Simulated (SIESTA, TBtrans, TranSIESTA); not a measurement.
# Green-function transport: two Ca(111) faces with their outer planes 3.2 Å apart

Aim: the current through two Ca(111) faces with their outer planes 3.2 Å apart as the bias grows, with the potential solved under bias. The current runs along the third cell vector; the first and last atoms are layers of the leads.

Main program and level: SIESTA 5.4.2, TranSIESTA 5.4.2 and TBtrans 5.4.2; PBE, numerical atomic orbitals (DZP), PseudoDojo norm-conserving files converted to PSML; Green functions with half-infinite leads, in the first sound run; inputs show where later runs differ.

This is a report of a sequence of runs, with most program output left out.

### 1. The structure

The cell holds 12 atoms: 12 Ca. Its edges and angles: a = 3.903 Å, b = 3.903 Å, c = 38.257 Å, α = 90.0°, β = 90.0°, γ = 60.0°. Regions: left electrode layer, 3 atoms (3 Ca); scattering region, 6 atoms (6 Ca); right electrode layer, 3 atoms (3 Ca). The structure's axis is c.

Coordinates:

```
Ca
1.0
     3.90323    0.00000    0.00000
     1.95161    3.38030    0.00000
     0.00000    0.00000   38.25671
Ca
12
Direct
  0.00000 0.00000 0.04165
  0.33333 0.33333 0.12496
  0.66667 0.66667 0.20826
  0.00000 0.00000 0.29157
  0.33333 0.33333 0.37487
  0.66667 0.66667 0.45818
  0.00000 0.00000 0.54182
  0.33333 0.33333 0.62513
  0.66667 0.66667 0.70843
  0.00000 0.00000 0.79174
  0.33333 0.33333 0.87504
  0.66667 0.66667 0.95835
```

### 2. Bulk run of the lead

The half-infinite leads enter through self-energies, which come from the Hamiltonian of one bulk principal layer. This run also gives the lead's Fermi level, to which the junction is matched.

ELEC.fdf reads:

```
SystemLabel ELEC
NumberOfAtoms 3
NumberOfSpecies 1
%block ChemicalSpeciesLabel
  1 20 Ca
%endblock ChemicalSpeciesLabel
LatticeConstant 1.0 Ang
%block LatticeVectors
  3.903229 0.000000 0.000000
  1.951615 3.380296 0.000000
  0.000000 0.000000 9.560920
%endblock LatticeVectors
AtomicCoordinatesFormat Ang
%block AtomicCoordinatesAndAtomicSpecies
  0.000000 0.000000 1.593487 1
  1.951615 1.126765 4.780460 1
  3.903229 2.253531 7.967434 1
%endblock AtomicCoordinatesAndAtomicSpecies
XC.Functional GGA
XC.Authors PBE
PAO.BasisSize DZP
PAO.EnergyShift 0.01 Ry
PAO.SplitNorm 0.15
Mesh.Cutoff 300 Ry
ElectronicTemperature 300 K
Spin non-polarized
MaxSCFIterations 200
SCF.MustConverge true
SCF.DM.Tolerance 0.0001
SCF.H.Tolerance 0.001 eV
SCF.Mixer.Method Pulay
SCF.Mixer.Weight 0.05
SCF.Mixer.History 10
WriteMullikenPop 1
%block kgrid.MonkhorstPack
  8 0 0 0.0
  0 8 0 0.0
  0 0 10 0.0
%endblock kgrid.MonkhorstPack
Diag.ParallelOverK true
TS.HS.Save true
TS.DE.Save true
```

The run is started by

```bash
OMP_NUM_THREADS=1 mpirun -n 4 siesta ELEC.fdf > main.lead.out
```

The job ended after 2.6 s (4 MPI ranks of Arm Neoverse V1, shared host; peak memory 0.65 GiB).

Numbers from this step:

```
free energy                                    : -3156.2976 eV
Fermi energy                                   : -3.110 eV
orbitals                                       : 27
largest coupling past the next principal layer : 0 eV
```

SIESTA lists orbital radii in bohr. The longest on the lead's atoms, 8.41 bohr, is 4.45 Å, so two such orbitals overlap up to 8.90 Å; the nearest atoms of layers two apart are 12.95 Å apart. The projectors of the pseudopotentials let the Hamiltonian reach a little farther than the overlap.

A principal layer may touch only the next one. The stored Hamiltonian has no element past the next layer.

### 3. The junction at zero bias

This step: PBE, numerical atomic orbitals (DZP), PseudoDojo norm-conserving files converted to PSML; open system by non-equilibrium Green functions (TranSIESTA 5.4.2).

The scattering region is made self-consistent with the leads attached; the density comes from a contour in the complex plane, and the charge is free to flow in or out.

DEV.fdf reads:

```
SystemLabel DEV
NumberOfAtoms 12
NumberOfSpecies 1
%block ChemicalSpeciesLabel
  1 20 Ca
%endblock ChemicalSpeciesLabel
LatticeConstant 1.0 Ang
%block LatticeVectors
  3.903229 0.000000 0.000000
  1.951615 3.380296 0.000000
  0.000000 0.000000 38.256708
%endblock LatticeVectors
AtomicCoordinatesFormat Ang
%block AtomicCoordinatesAndAtomicSpecies
  0.000000 0.000000 1.593487 1
  1.951615 1.126765 4.780460 1
  3.903229 2.253531 7.967434 1
  0.000000 0.000000 11.154407 1
  1.951615 1.126765 14.341381 1
  3.903229 2.253531 17.528354 1
  0.000000 0.000000 20.728354 1
  1.951615 1.126765 23.915328 1
  3.903229 2.253531 27.102301 1
  0.000000 0.000000 30.289275 1
  1.951615 1.126765 33.476248 1
  3.903229 2.253531 36.663222 1
%endblock AtomicCoordinatesAndAtomicSpecies
XC.Functional GGA
XC.Authors PBE
PAO.BasisSize DZP
PAO.EnergyShift 0.01 Ry
PAO.SplitNorm 0.15
Mesh.Cutoff 300 Ry
ElectronicTemperature 300 K
Spin non-polarized
MaxSCFIterations 200
SCF.MustConverge true
SCF.DM.Tolerance 0.002
SCF.H.Tolerance 0.03 eV
TS.SCF.DM.Tolerance 0.0001
TS.SCF.H.Tolerance 2.205e-04 Ry
SCF.Mixer.Method Pulay
SCF.Mixer.Weight 0.05
SCF.Mixer.History 10
WriteMullikenPop 1
%block kgrid.MonkhorstPack
  8 0 0 0.0
  0 8 0 0.0
  0 0 2 0.0
%endblock kgrid.MonkhorstPack
%block TS.Elecs
  Left
  Right
%endblock TS.Elecs
%block TS.Elec.Left
  HS ELEC.TSHS
  DM-init bulk
  chemical-potential Left
  semi-inf-direction -A3
  electrode-position 1
  bulk true
  Eta 0.0001 eV
  Out-of-core true
  tbt.Out-of-core false
%endblock TS.Elec.Left
%block TS.Elec.Right
  HS ELEC.TSHS
  DM-init bulk
  chemical-potential Right
  semi-inf-direction +A3
  electrode-position end -1
  bulk true
  Eta 0.0001 eV
  Out-of-core true
  tbt.Out-of-core false
%endblock TS.Elec.Right
%block TS.ChemPots
  Left
  Right
%endblock TS.ChemPots
%block TS.ChemPot.Left
  mu V/2
  contour.eq
    begin
      C-Left
      T-Left
    end
%endblock TS.ChemPot.Left
%block TS.Contour.C-Left
  part circle
  from -70.0 eV + V/2 to -10 kT + V/2
  points 40
  method g-legendre
%endblock TS.Contour.C-Left
%block TS.Contour.T-Left
  part tail
  from prev to inf
  points 10
  method g-fermi
%endblock TS.Contour.T-Left
%block TS.ChemPot.Right
  mu -V/2
  contour.eq
    begin
      C-Right
      T-Right
    end
%endblock TS.ChemPot.Right
%block TS.Contour.C-Right
  part circle
  from -70.0 eV - V/2 to -10 kT - V/2
  points 40
  method g-legendre
%endblock TS.Contour.C-Right
%block TS.Contour.T-Right
  part tail
  from prev to inf
  points 10
  method g-fermi
%endblock TS.Contour.T-Right
TS.Elecs.Neglect.Principal true
TS.Contours.Eq.Pole 2.5 eV
%block TS.Contours.nEq
  neq
%endblock TS.Contours.nEq
%block TS.Contour.nEq.neq
  part line
  from -|V|/2 - 5 kT to |V|/2 + 5 kT
  delta 0.02 eV
  method mid-rule
%endblock TS.Contour.nEq.neq
Diag.ParallelOverK true
SaveElectrostaticPotential true
DM.UseSaveDM true
SolutionMethod transiesta
TS.Voltage 0 eV
TS.SCF.dQ.Converge false
TS.Contours.nEq.Eta 0.005 eV
```

The run is started by

```bash
OMP_NUM_THREADS=1 mpirun -n 4 siesta DEV.fdf > main.scf0.out
```

Elapsed: 17 s, on 4 MPI ranks; peak memory 0.8 GiB.

This step gave:

```
orbitals                         : 108
excess charge of the open region : 0.00215 e
```

The open region is not held to a fixed charge; it ends 0.0022 electron over neutrality, which is small.

### 4. T(E) at 0 V

This step: PBE, numerical atomic orbitals (DZP), PseudoDojo norm-conserving files converted to PSML; open system by non-equilibrium Green functions (TBtrans 5.4.2).

With the Hamiltonian fixed, the transmission follows on an energy grid along the real axis; no further self-consistency is needed.

TBT.fdf reads:

```
TS.Voltage 0 eV
%block TBT.k
  14 0 0 0.0
  0 14 0 0.0
  0 0 1 0.0
%endblock TBT.k
%block TBT.Contour.line
  from -1.02 eV to 1.02 eV
  delta 0.04 eV
  method mid-rule
%endblock TBT.Contour.line
TBT.T.Bulk true
TBT.DOS.Gf true
TBT.T.Eig 0
TBT.Elecs.Eta 0.0001 eV
%include DEV.fdf
```

The run is started by

```bash
OMP_NUM_THREADS=1 mpirun -n 4 tbtrans TBT.fdf > main.tbt0.out
```

Run time: 6.2 s. Hardware: 4 MPI ranks; peak memory 0.18 GiB.

Numbers from this step:

| Item | Value |
| --- | --- |
| transmission at the Fermi level | 1.198 |
| open channels of the lead | 1.198 |
| conductance | 1.206 G₀ |
| conductance per area | 7.08e14 S/m² |

One spin. Transmission against energy, zero at the Fermi level:

| energy (eV) | transmission |
| --- | --- |
| -1.000 | 0.995 |
| -0.960 | 0.995 |
| -0.880 | 1.02 |
| -0.840 | 1.07 |
| -0.800 | 0.954 |
| -0.720 | 1.05 |
| -0.680 | 1.08 |
| -0.640 | 1.08 |
| -0.560 | 1.08 |
| -0.520 | 1.08 |
| -0.440 | 1.11 |
| -0.400 | 1.11 |
| -0.360 | 1.14 |
| -0.280 | 1.11 |
| -0.240 | 1.11 |
| -0.200 | 1.11 |
| -0.120 | 1.14 |
| -0.080 | 1.14 |
| -0.040 | 1.20 |
| 0.000 | 1.20 |
| 0.040 | 1.26 |
| 0.080 | 1.20 |
| 0.120 | 1.20 |
| 0.200 | 1.15 |
| 0.240 | 1.12 |
| 0.280 | 1.12 |
| 0.360 | 1.06 |
| 0.400 | 1.03 |
| 0.440 | 1.15 |
| 0.520 | 0.982 |
| 0.560 | 1.10 |
| 0.640 | 1.17 |
| 0.680 | 1.23 |
| 0.720 | 1.35 |
| 0.800 | 1.29 |
| 0.840 | 1.35 |
| 0.880 | 1.35 |
| 0.920 | 1.41 |
| 0.960 | 1.35 |
| 1.000 | 1.29 |

At the mean Fermi level; k in fractions of b1, b2. Transmission by k, the first 40 of 100 rows:

| k1 | k2 | weight | t |
| --- | --- | --- | --- |
| -0.4286 | 1.58e-17 | 0.0102 | 1.999 |
| -0.3571 | 9.60e-18 | 0.0102 | 0.9999 |
| -0.2857 | -7.14e-18 | 0.0102 | 1.67e-7 |
| -0.2143 | 7.89e-18 | 0.0102 | 0.9999 |
| -0.1429 | -3.57e-18 | 0.0102 | 0.9999 |
| -0.07143 | -1.79e-18 | 0.0102 | 0.9999 |
| 0 | 0 | 0.005102 | 0.9999 |
| 0.5 | -7.74e-18 | 0.005102 | 1.999 |
| -0.4286 | 0.07143 | 0.0102 | 2 |
| -0.3571 | 0.07143 | 0.0102 | 0.9999 |
| -0.2857 | 0.07143 | 0.0102 | 0.9996 |
| -0.2143 | 0.07143 | 0.0102 | 6.76e-6 |
| -0.1429 | 0.07143 | 0.0102 | 0.9999 |
| -0.07143 | 0.07143 | 0.0102 | 0.9999 |
| 0 | 0.07143 | 0.0102 | 0.9999 |
| 0.07143 | 0.07143 | 0.0102 | 0.9999 |
| 0.1429 | 0.07143 | 0.0102 | 0.9999 |
| 0.2143 | 0.07143 | 0.0102 | 0.9999 |
| 0.2857 | 0.07143 | 0.0102 | 6.75e-6 |
| 0.3571 | 0.07143 | 0.0102 | 0.9996 |
| 0.4286 | 0.07143 | 0.0102 | 0.9999 |
| 0.5 | 0.07143 | 0.0102 | 2 |
| -0.4286 | 0.1429 | 0.0102 | 2 |
| -0.3571 | 0.1429 | 0.0102 | 1.998 |
| -0.2857 | 0.1429 | 0.0102 | 0.9999 |
| -0.2143 | 0.1429 | 0.0102 | 0.9981 |
| -0.1429 | 0.1429 | 0.0102 | 0.999 |
| -0.07143 | 0.1429 | 0.0102 | 0.9999 |
| 0 | 0.1429 | 0.0102 | 0.9999 |
| 0.07143 | 0.1429 | 0.0102 | 0.9999 |
| 0.1429 | 0.1429 | 0.0102 | 0.9999 |
| 0.2143 | 0.1429 | 0.0102 | 0.9999 |
| 0.2857 | 0.1429 | 0.0102 | 0.999 |
| 0.3571 | 0.1429 | 0.0102 | 0.9981 |
| 0.4286 | 0.1429 | 0.0102 | 0.9999 |
| 0.5 | 0.1429 | 0.0102 | 1.998 |
| -0.4286 | 0.2143 | 0.0102 | 2 |
| -0.3571 | 0.2143 | 0.0102 | 2 |
| -0.2857 | 0.2143 | 0.0102 | 0.9999 |
| -0.2143 | 0.2143 | 0.0102 | 0.9999 |

Mulliken DOS an atom, one spin over height of the atomic layer and energy from the Fermi level.

Values in states/eV, 22 rows by 6 columns, each cell a mean:
```
0.420 0.358 0.355 0.355 0.358 0.420
0.472 0.416 0.414 0.414 0.416 0.472
0.437 0.364 0.364 0.364 0.364 0.437
0.439 0.386 0.383 0.383 0.386 0.439
0.393 0.339 0.337 0.337 0.339 0.393
0.356 0.311 0.313 0.313 0.311 0.356
0.369 0.326 0.325 0.325 0.326 0.369
0.307 0.277 0.275 0.275 0.277 0.307
0.357 0.324 0.322 0.322 0.324 0.357
0.333 0.306 0.307 0.307 0.306 0.333
0.345 0.315 0.316 0.316 0.315 0.345
0.323 0.308 0.307 0.307 0.308 0.323
0.327 0.321 0.319 0.319 0.321 0.327
0.309 0.297 0.297 0.297 0.297 0.309
0.315 0.305 0.303 0.303 0.305 0.315
0.329 0.313 0.312 0.312 0.313 0.329
0.305 0.307 0.301 0.301 0.307 0.305
0.317 0.325 0.324 0.324 0.325 0.317
0.269 0.264 0.263 0.263 0.264 0.269
0.280 0.283 0.281 0.281 0.283 0.280
0.266 0.272 0.273 0.273 0.272 0.266
0.246 0.247 0.247 0.247 0.247 0.246
```
Columns: height of the atomic layer (Å) from 11.2 to 27.1; rows upwards: energy from the Fermi level (eV) from -1 to 1.

One spin. Table of open channels of the lead by energy, zero at the Fermi level:

| energy (eV) | open channels of the lead |
| --- | --- |
| -1.000 | 0.994 |
| -0.920 | 0.984 |
| -0.800 | 0.955 |
| -0.720 | 1.05 |
| -0.600 | 1.14 |
| -0.520 | 1.08 |
| -0.440 | 1.11 |
| -0.320 | 1.08 |
| -0.240 | 1.11 |
| -0.160 | 1.17 |
| -0.040 | 1.20 |
| 0.000 | 1.20 |
| 0.040 | 1.26 |
| 0.160 | 1.12 |
| 0.240 | 1.12 |
| 0.320 | 1.06 |
| 0.440 | 1.15 |
| 0.520 | 0.984 |
| 0.600 | 1.11 |
| 0.720 | 1.35 |
| 0.800 | 1.29 |
| 0.920 | 1.41 |
| 1.000 | 1.29 |

One spin; device region. Table of density of states, device by energy, zero at the Fermi level; read off at these points:

| energy (eV) | density of states, device (states/eV) |
| --- | --- |
| -1.000 | 1.50 |
| -0.920 | 1.44 |
| -0.800 | 1.48 |
| -0.720 | 1.59 |
| -0.600 | 2.28 |
| -0.520 | 1.78 |
| -0.440 | 1.99 |
| -0.320 | 1.70 |
| -0.240 | 1.80 |
| -0.160 | 2.06 |
| -0.040 | 1.96 |
| 0.000 | 1.87 |
| 0.040 | 2.09 |
| 0.160 | 1.89 |
| 0.240 | 2.01 |
| 0.320 | 1.67 |
| 0.440 | 2.56 |
| 0.520 | 1.74 |
| 0.560 | 2.35 |
| 0.600 | 2.08 |
| 0.720 | 2.67 |
| 0.800 | 2.04 |
| 0.920 | 2.86 |
| 1.000 | 1.91 |

The conductance is 1.21 G0. By hand: With G0 = 2e²/h = 77.48 µS, G = 1.21 × 77.48 µS = 93.4 µS, a resistance of 10.7 kΩ a cell. Per area that is a resistance of 0.00141 Ω µm².

### 5. Self-consistent junction under bias, bias 0.2 V

This step: PBE, numerical atomic orbitals (DZP), PseudoDojo norm-conserving files converted to PSML; open system by non-equilibrium Green functions (TranSIESTA 5.4.2).

The lower lead's level is set to +0.1 eV and the upper one's to -0.1 eV. The run starts from the density of the voltage before, since a large jump in bias often fails to converge.

Changes to DEV.fdf since step 3:

```diff
@@ -35,3 +35,3 @@
 Spin non-polarized
-MaxSCFIterations 200
+MaxSCFIterations 120
 SCF.MustConverge true
@@ -40,6 +40,6 @@
 TS.SCF.DM.Tolerance 0.0001
-TS.SCF.H.Tolerance 2.205e-04 Ry
+TS.SCF.H.Tolerance 3.675e-04 Ry
 SCF.Mixer.Method Pulay
 SCF.Mixer.Weight 0.05
-SCF.Mixer.History 10
+SCF.Mixer.History 4
 WriteMullikenPop 1
@@ -135,3 +135,3 @@
 SolutionMethod transiesta
-TS.Voltage 0 eV
+TS.Voltage 0.2 eV
 TS.SCF.dQ.Converge false
```

The run is started by

```bash
OMP_NUM_THREADS=1 mpirun -n 4 siesta DEV.fdf > main.scf0.2.out
```

Elapsed: 29 s, on 4 MPI ranks; peak memory 0.79 GiB.

Numbers from this step:

| Property | Result |
| --- | --- |
| excess charge of the open region | 0.00235 e |

Electrostatic, planar mean. The potential energy less that at 0 V, bias 0.2 V by z:

| z (Å) | potential energy less that at 0 V, bias 0.2 V (eV) |
| --- | --- |
| 0 | 0.1000 |
| 2 | 0.108 |
| 4 | 0.116 |
| 6 | 0.124 |
| 8 | 0.130 |
| 10 | 0.0598 |
| 12 | 0.00821 |
| 14 | 0.00274 |
| 16 | 0.00514 |
| 18 | -0.00395 |
| 20 | -0.00252 |
| 22 | 0.00423 |
| 24 | -0.00892 |
| 26 | -0.00214 |
| 28 | -0.0550 |
| 30 | -0.121 |
| 32 | -0.123 |
| 34 | -0.116 |
| 36 | -0.109 |
| 38 | -0.101 |

The open region is not held to a fixed charge; it ends 0.0024 electron over neutrality, which is small. Over a third of the bias falls in the electrode layers or within 2 Å of them; a longer scattering region was not tried.

### 6. Transmission and current under bias, bias 0.2 V

This step: PBE, numerical atomic orbitals (DZP), PseudoDojo norm-conserving files converted to PSML; open system by non-equilibrium Green functions (TBtrans 5.4.2).

The transmission is formed anew from the Hamiltonian under bias, and the current is its integral weighted by the difference of the leads' Fermi functions.

Changes to TBT.fdf since step 4:

```diff
@@ -1,2 +1,2 @@
-TS.Voltage 0 eV
+TS.Voltage 0.2 eV
 %block TBT.k
```

The run is started by

```bash
OMP_NUM_THREADS=1 mpirun -n 4 tbtrans TBT.fdf > main.tbt0.2.out
```

Elapsed: 6 s, on 4 MPI ranks; peak memory 0.17 GiB.

This step gave:

```
transmission at the Fermi level : 1.069
current                         : 1.65e-5 A, both spins
```

One spin; bias 0.2 V. Transmission against energy, zero at the mean Fermi level:

| energy (eV) | transmission |
| --- | --- |
| -1.000 | 1.00 |
| -0.920 | 0.996 |
| -0.880 | 0.931 |
| -0.800 | 0.976 |
| -0.720 | 1.04 |
| -0.640 | 0.979 |
| -0.600 | 0.973 |
| -0.520 | 1.01 |
| -0.480 | 1.03 |
| -0.440 | 1.02 |
| -0.360 | 0.923 |
| -0.320 | 0.977 |
| -0.240 | 1.01 |
| -0.160 | 1.07 |
| -0.120 | 1.07 |
| -0.080 | 1.10 |
| -0.040 | 1.07 |
| 0.000 | 1.07 |
| 0.040 | 1.06 |
| 0.120 | 1.03 |
| 0.160 | 1.02 |
| 0.240 | 0.965 |
| 0.320 | 0.985 |
| 0.360 | 0.955 |
| 0.440 | 0.790 |
| 0.520 | 0.738 |
| 0.600 | 0.856 |
| 0.640 | 0.890 |
| 0.720 | 1.11 |
| 0.800 | 1.10 |
| 0.880 | 1.19 |
| 0.920 | 1.24 |
| 1.000 | 1.25 |

The current is 16.5 μA for both spins, so I/V is 1.07 G0. TBtrans prints one spin, half of that. By hand: Landauer's sum over the window from -0.1 to 0.1 eV: T at five even points is 1.09, 1.08, 1.07, 1.06, 1.04, Simpson's rule gives a mean of 1.07, and I ≈ 77.48 µS × 1.07 × 0.2 V = 16.5 μA, with sharp Fermi edges.

### 7. The open system under bias, bias 0.4 V

This step: PBE, numerical atomic orbitals (DZP), PseudoDojo norm-conserving files converted to PSML; open system by non-equilibrium Green functions (TranSIESTA 5.4.2).

The bias moves on to 0.4 V from the last converged density.

Changes to DEV.fdf since step 5:

```diff
@@ -135,3 +135,3 @@
 SolutionMethod transiesta
-TS.Voltage 0.2 eV
+TS.Voltage 0.4 eV
 TS.SCF.dQ.Converge false
```

The run is started by

```bash
OMP_NUM_THREADS=1 mpirun -n 4 siesta DEV.fdf > main.scf0.4.out
```

It took 25 s on 4 MPI ranks; peak memory 0.79 GiB.

Electrostatic, planar mean. Potential energy less that at 0 V, bias 0.4 V against z:

| z (Å) | potential energy less that at 0 V, bias 0.4 V (eV) |
| --- | --- |
| 0 | 0.200 |
| 1 | 0.206 |
| 2 | 0.212 |
| 3 | 0.218 |
| 4 | 0.224 |
| 5 | 0.231 |
| 6 | 0.237 |
| 7 | 0.243 |
| 8 | 0.245 |
| 9 | 0.213 |
| 10 | 0.107 |
| 11 | -0.00445 |
| 12 | -0.0239 |
| 13 | 0.00640 |
| 14 | -0.00242 |
| 15 | -0.0107 |
| 16 | 0.00688 |
| 17 | -0.00647 |
| 18 | -0.0231 |
| 19 | -0.00458 |
| 20 | -0.00997 |
| 21 | -0.0308 |
| 22 | -0.0157 |
| 23 | -0.0116 |
| 24 | -0.0332 |
| 25 | -0.0232 |
| 26 | -0.00958 |
| 27 | -0.0505 |
| 28 | -0.125 |
| 29 | -0.193 |
| 30 | -0.237 |
| 31 | -0.244 |
| 32 | -0.238 |
| 33 | -0.232 |
| 34 | -0.226 |
| 35 | -0.221 |
| 36 | -0.215 |
| 37 | -0.209 |
| 38 | -0.203 |

The open region is not held to a fixed charge; it ends 0.0022 electron over neutrality, which is small. Over a third of the bias falls in the electrode layers or within 2 Å of them; a longer scattering region was not tried.

### 8. Transmission and current under bias, bias 0.4 V

This step: PBE, numerical atomic orbitals (DZP), PseudoDojo norm-conserving files converted to PSML; open system by non-equilibrium Green functions (TBtrans 5.4.2).

Changes to TBT.fdf since step 6:

```diff
@@ -1,2 +1,2 @@
-TS.Voltage 0.2 eV
+TS.Voltage 0.4 eV
 %block TBT.k
```

The run is started by

```bash
OMP_NUM_THREADS=1 mpirun -n 4 tbtrans TBT.fdf > main.tbt0.4.out
```

Elapsed: 6.1 s, on 4 MPI ranks; peak memory 0.18 GiB.

One spin; bias 0.4 V. Table of transmission by energy, zero at the mean Fermi level:

| energy (eV) | transmission |
| --- | --- |
| -1.000 | 0.913 |
| -0.920 | 0.967 |
| -0.880 | 0.990 |
| -0.840 | 0.995 |
| -0.800 | 0.958 |
| -0.720 | 0.912 |
| -0.640 | 0.977 |
| -0.600 | 0.906 |
| -0.560 | 1.00 |
| -0.520 | 0.961 |
| -0.440 | 0.950 |
| -0.360 | 0.935 |
| -0.320 | 0.905 |
| -0.240 | 0.940 |
| -0.160 | 0.990 |
| -0.120 | 0.938 |
| -0.080 | 0.979 |
| -0.040 | 0.925 |
| 0.000 | 0.893 |
| 0.040 | 0.888 |
| 0.120 | 0.837 |
| 0.160 | 0.882 |
| 0.240 | 0.904 |
| 0.320 | 0.741 |
| 0.360 | 0.681 |
| 0.440 | 0.738 |
| 0.520 | 0.805 |
| 0.600 | 0.791 |
| 0.640 | 0.854 |
| 0.720 | 0.828 |
| 0.800 | 0.963 |
| 0.880 | 1.06 |
| 0.920 | 1.08 |
| 1.000 | 1.09 |

The current is 28.3 μA for both spins, so I/V is 0.912 G0. TBtrans prints one spin, half of that.

(Continued in part 2 of 2.)

[Logs are printed without paths, hosts, clocks, repeated set-up lines and the standing remarks that a program may print on its own settings, such as how far it seeks lower states.]

[Hosts, paths, dates, database ids (printed as entryN), source tags and the programs' standing remarks are cut or masked in the printed files.]
